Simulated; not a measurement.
# Quasiparticle gap of TeMoS (2H monolayer), part 2 of 2

How far does one-shot GW move the LDA gap of TeMoS (2H monolayer)?

LDA, then G0W0 on it, plane waves, PAW. Known limits of the many-body steps: finite bands, screening cutoff and k mesh; no spin-orbit coupling in G0W0.

So far. Step 2 (The LDA band structure): Over mesh and path the gap is 1.191 eV, from k = (0.050, 0.000, 0.000) to k = (0.200, 0.200, 0.000). The least direct gap found is 1.579 eV, at k = (0.333, 0.333, 0.000). On the 6×6×1 mesh alone the same run gives 1.223 eV, so that mesh misses an edge of LDA: 1.223 − 1.191 = +0.032 eV. The program's warnings for this run: xc potential rough in thin density.

## Step 4: Spin-orbit coupling

This run has two-component orbitals with spin-orbit coupling.

This step: DFT, LDA with spin-orbit coupling, plane waves, PAW; PAW set soft_1.

input.yaml reads:

```yaml
crystal:
  lattice:
    - [3.2925139257, 0.0, 0.0]
    - [-1.6462569628, 2.851400702, 0.0]
    - [0.0, 0.0, 29.9]
  atoms:
    - { symbol: Mo, position: [0.3333333333, 0.6666666667, 0.5071447089] }
    - { symbol: S, position: [0.6666666667, 0.3333333333, 0.5560503615] }
    - { symbol: Te, position: [0.6666666667, 0.3333333333, 0.4439496385] }
  periodic: [true, true, false]
kpoints:
  mp_grid: { grid: [6, 6, 1] }
  band_path:
    path:
      - [0.0, 0.0, 0.0]
      - [0.5, 0.0, 0.0]
      - [0.3333333333, 0.3333333333, 0.0]
      - [0.05, 0.0, 0.0]
      - [0.2, 0.2, 0.0]
    npoints: 1
hamiltonian:
  xc: lda
  pseudopotentials: { kind: paw_fr, paw: { folder: soft_1 }, xc_functional: pbe }
scf:
  occupations: { method: fermi_dirac, width: 0.02 }
  n_extra_bands: 10
magnetization:
  noncollinear: true
  spin_orbit: true
output:
  eigenvalues: true
```

Launch:

```console
$ dft run input.yaml --threads 4 --pin off --max-ram 17510MiB --backend cpu --events-out ev --progress --plain --runs-dir out
```

Numbers of over 12 decimals in the logs are rounded to 6 here.

Log:

```text
[...]
non-collinear run that drives no moment, with spin-orbit: no starting moment large enough to seed its density (crystal.atoms[].spin), no starting occupations that ask for one, no magnetisation constraint and no magnetic field, so the semilocal B_xc is pinned to zero
Crystal: 3 atoms, lattice volume = 280.709 Å³
Basis set: ecut = 420 eV, 5583 PW (Γ)
Bands: 46, of which v1, the nominal top of the filled ones, is band 36 counted from 1 (35 counted from 0)
Symmetry: 6 space group operations + 6 with time reversal
[...]
k-points: 7 of 36 (time reversal used)
Projection manifold: j_resolved (fully-relativistic pseudo-atomic orbitals)
[...]
SCF iter   1: F=—  HF=-12546.182367 eV  |F-HF|=—  |Δ(HF+E_count)|=         —  Δρ=3.14e-2  dr2=4.96e0  dr2_m=0.00e0 (ungated)  ethr=3.10e-3  |M|=0.00e0 ∫|m|=0.00e0 μB  |m|>n=0.0e0 m-floor=0.0e0 τ_xc=0.0e0  β_m=0.30  ⟨swp⟩=21.1  Hψ=2845  notcnv=0  defer=1
[...]
spin=Noncollinear: Resta preconditioning applied to the charge; magnetization (m_x, m_y, m_z) channels mix plain (no charge-response kernel on spin).
SCF iter   2: F=—  HF=-12545.247090 eV  |F-HF|=—  |Δ(HF+E_count)|=   9.35e-1  Δρ=1.30e-2  dr2=1.09e0  dr2_m=0.00e0 (ungated)  ethr=3.10e-3  |M|=0.00e0 ∫|m|=0.00e0 μB  |m|>n=0.0e0 m-floor=0.0e0 τ_xc=0.0e0  β_m=0.31  ⟨swp⟩=4.1  Hψ=790  notcnv=0  defer=22
[...]
SCF iter  12: F=-12545.005046 eV  HF=-12545.005046 eV  |F-HF|=2.93e-8  |Δ(HF+E_count)|=   8.89e-8  Δρ=1.78e-6  dr2=3.15e-8  dr2_m=0.00e0 (ungated)  ethr=2.78e-10  |M|=0.00e0 ∫|m|=0.00e0 μB  |m|>n=0.0e0 m-floor=0.0e0 τ_xc=0.0e0  ⟨swp⟩=20.9  Hψ=1780  notcnv=0
SCF 1 converged in 12 iterations: F = -12545.005046 eV  dr2 = 3.15e-8
[...]
SCF converged after 12 iterations
Magnetization: |M| = 0.0000 μB,  M = (+0.0000, +0.0000, +0.0000) μB
Absolute magnetization: 0.0000 μB (∫|m|)
  site 0: m = (+0.0000, +0.0000, +0.0000) μB, |m| = 0.0000 μB  (R = 0.99 Å)
  site 1: m = (+0.0000, +0.0000, +0.0000) μB, |m| = 0.0000 μB  (R = 0.99 Å)
  site 2: m = (+0.0000, +0.0000, +0.0000) μB, |m| = 0.0000 μB  (R = 1.11 Å)
Free energy (F): -12545.005046 eV
[...]
Internal energy: -12545.005046 eV  (E = F + TS)
E sigma→0 (E₀):  -12545.005046 eV
Fermi energy:    -4.818383 eV
[...]
--- Band table (eV; the first three rows and the last of 7) ---
  k-point 0: bands = [... 32 lower, -6.2940, -6.2940, -5.4038, -5.4038, -2.7043 (-2.7043°), -2.7043 (-2.7043°), -2.6497 (-2.6497°), -2.6497 (-2.6497°), ... 6 higher]
  k-point 1: bands = [... 32 lower, -6.5843, -6.5279, -5.6331, -5.5906, -3.4220, -3.4128, -2.9008, -2.8517, ... 6 higher]
  k-point 2: bands = [... 32 lower, -6.3737, -6.3439, -6.2280, -6.2066, -3.9914, -3.9455, -3.4293, -3.4211, ... 6 higher]
  k-point 6: bands = [... 32 lower, -7.4990, -7.4834, -5.8521, -5.6649, -4.1999, -4.1716, -3.1945, -3.1894, ... 6 higher]
  ° read free of the cell's end (the report's vacuum.weakly_bound_levels)
```

Elapsed: 9.9 s, on 4 threads of Arm Neoverse V2, shared host; peak memory 1.2 GiB; 38 s of CPU time.

This step gave:

* gap: 1.165 eV
* valence top at: k = (0.050, 0.000, 0.000)
* conduction bottom at: k = (0.200, 0.200, 0.000)
* least direct gap: 1.465 eV
* cell height: 29.9 Å
* thickness between outer atoms: 3.352 Å
* ionisation potential (top face): 6.117 eV
* electron affinity (top face): 4.951 eV

Over mesh and listed points the gap is 1.165 eV, from k = (0.050, 0.000, 0.000) to k = (0.200, 0.200, 0.000). The least direct gap found is 1.465 eV, at k = (0.333, 0.333, 0.000). On the 6×6×1 mesh alone the same run gives 1.199 eV, so that mesh misses an edge of LDA+SOC: 1.199 − 1.165 = +0.034 eV. LDA+SOC against LDA: 1.165 − 1.191 = −0.026 eV, with the same mesh, set of files (read in its fully relativistic form for the spin-orbit run) and cutoff, and both edges at the same k points. The spin-orbit run sees mesh and listed points alone, so its gap is an upper bound: the coupling can move an edge off these points, the more so as this crystal has no centre of inversion, and the change over the zone, its sign included where it is small, is not known.

## Step 5: Side by side

Each gap is the least one over the points named; times are wall times on shared hosts, not benchmarks. A G0W0 time includes the run's own self-consistent start. Runs with listed points see these and the mesh alone, so an edge that moves elsewhere is missed. Rows marked * are further runs, not shown as steps, whose inputs differ from the G0W0 step on the same start in the columns given; solver thresholds can differ too.

| level | mesh | files, cutoff | bands summed, screening | points | gap (eV) | valence top | conduction bottom | least direct gap (eV) | time |
| --- | --- | --- | --- | --- | --- | --- | --- | --- | --- |
| LDA | 6×6×1 | soft_1 PAW, 420 eV | - | mesh and path | 1.191 | (0.050, 0.000, 0.000) | (0.200, 0.200, 0.000) | 1.579 | 3.3 s |
| LDA+SOC | 6×6×1 | soft_1 PAW, 420 eV | - | mesh and listed points | 1.165 | (0.050, 0.000, 0.000) | (0.200, 0.200, 0.000) | 1.465 | 9.9 s |
| G0W0@LDA* | 6×6×1 | soft_1 PAW, 420 eV | 185, 41 eV | all 7 irreducible mesh points | 1.894 | Γ | (0.167, 0.167, 0.000) | 2.189 | 33 s |
| G0W0@LDA | 6×6×1 | soft_1 PAW, 420 eV | 432, 75 eV | all 7 irreducible mesh points | 1.904 | Γ | (0.167, 0.167, 0.000) | 2.193 | 2.6 min |

## Step 6: Summary of results

```json
{
 "LDA gap over mesh and path": "1.191 eV, from k = (0.050, 0.000, 0.000) to k = (0.200, 0.200, 0.000)",
 "G0W0@LDA gap over all 7 irreducible mesh points": "1.904 eV, from k = Γ to k = (0.167, 0.167, 0.000)",
 "LDA+SOC gap over mesh and listed points": "1.165 eV",
 "GW settings": "6×6×1 mesh, 414 empty bands, screening to 75 eV, PAW set soft_1 files",
 "known limits": "finite bands, screening cutoff and k mesh; no spin-orbit coupling in G0W0"
}
```

Over all 7 irreducible mesh points the G0W0 gap is 1.904 eV, from k = Γ to k = (0.167, 0.167, 0.000). The LDA gap of this run on the mesh is 1.223 eV. Other states bound it: the two that bound the G0W0 gap lie 1.229 eV apart in LDA, so state for state the correction is 1.904 − 1.229 = +0.675 eV, while gap against gap it is 1.904 − 1.223 = +0.681 eV. The valence state moves by −5.333 − (−5.414) = +0.081 eV and the conduction state by −3.430 − (−4.185) = +0.755 eV, on the run's own scale; with 185 bands the edge states move by +0.373 and +1.038 eV, so the split between the edges depends on the bands and cutoff. Over mesh and path, LDA puts the valence top at k = (0.050, 0.000, 0.000) and conduction bottom at k = (0.200, 0.200, 0.000), where no G0W0 correction was computed. The G0W0 gap over the whole zone is therefore not known from this run; at its settings it can only be equal to or under the 1.904 eV found, and no correction is carried over from another point. For the start itself the gap is 1.191 eV over mesh and path and 1.223 eV on the mesh of the G0W0 run. From 185 bands and 41 eV to 432 bands and 75 eV the gap moves by 1.904 − 1.894 = +0.010 eV; bands and screening cutoff rise together, so their parts are not told apart. Two runs can't test a law of convergence, so the limit is not known. LDA+SOC against LDA: 1.165 − 1.191 = −0.026 eV, with the same mesh, set of files (read in its fully relativistic form for the spin-orbit run) and cutoff, and both edges at the same k points. The spin-orbit run sees mesh and listed points alone, so its gap is an upper bound: the coupling can move an edge off these points, the more so as this crystal has no centre of inversion, and the change over the zone, its sign included where it is small, is not known. What spin-orbit coupling does to the G0W0 levels was not computed, so no sum with the G0W0 gap is formed. The G0W0 runs are scalar-relativistic. No pair of G0W0 runs that differ in the mesh alone is shown (6×6×1 is a supercell whose nearest images lie 20 Å apart), so the error from the mesh is not known here. G0W0 is shown with one set of atomic data (soft_1 PAW), so the error from the files is not known here.

[Paths, hosts, dates, memory and timing lines, banners, echoed tables and standing remarks are left out of the program output.]

[Logs are printed without paths, hosts, clocks, repeated set-up lines and the standing remarks that a program may print on its own settings, such as how far it seeks lower states.]

[Runs of the session that timed out or met a known fault of the program may be left out.]

[Cells called generated may have been cut or substituted from an entry of the Crystallography Open Database or the Materials Project.]

[Hosts, paths, dates, database ids (printed as entryN), source tags and the programs' standing remarks are cut or masked in the printed files.]
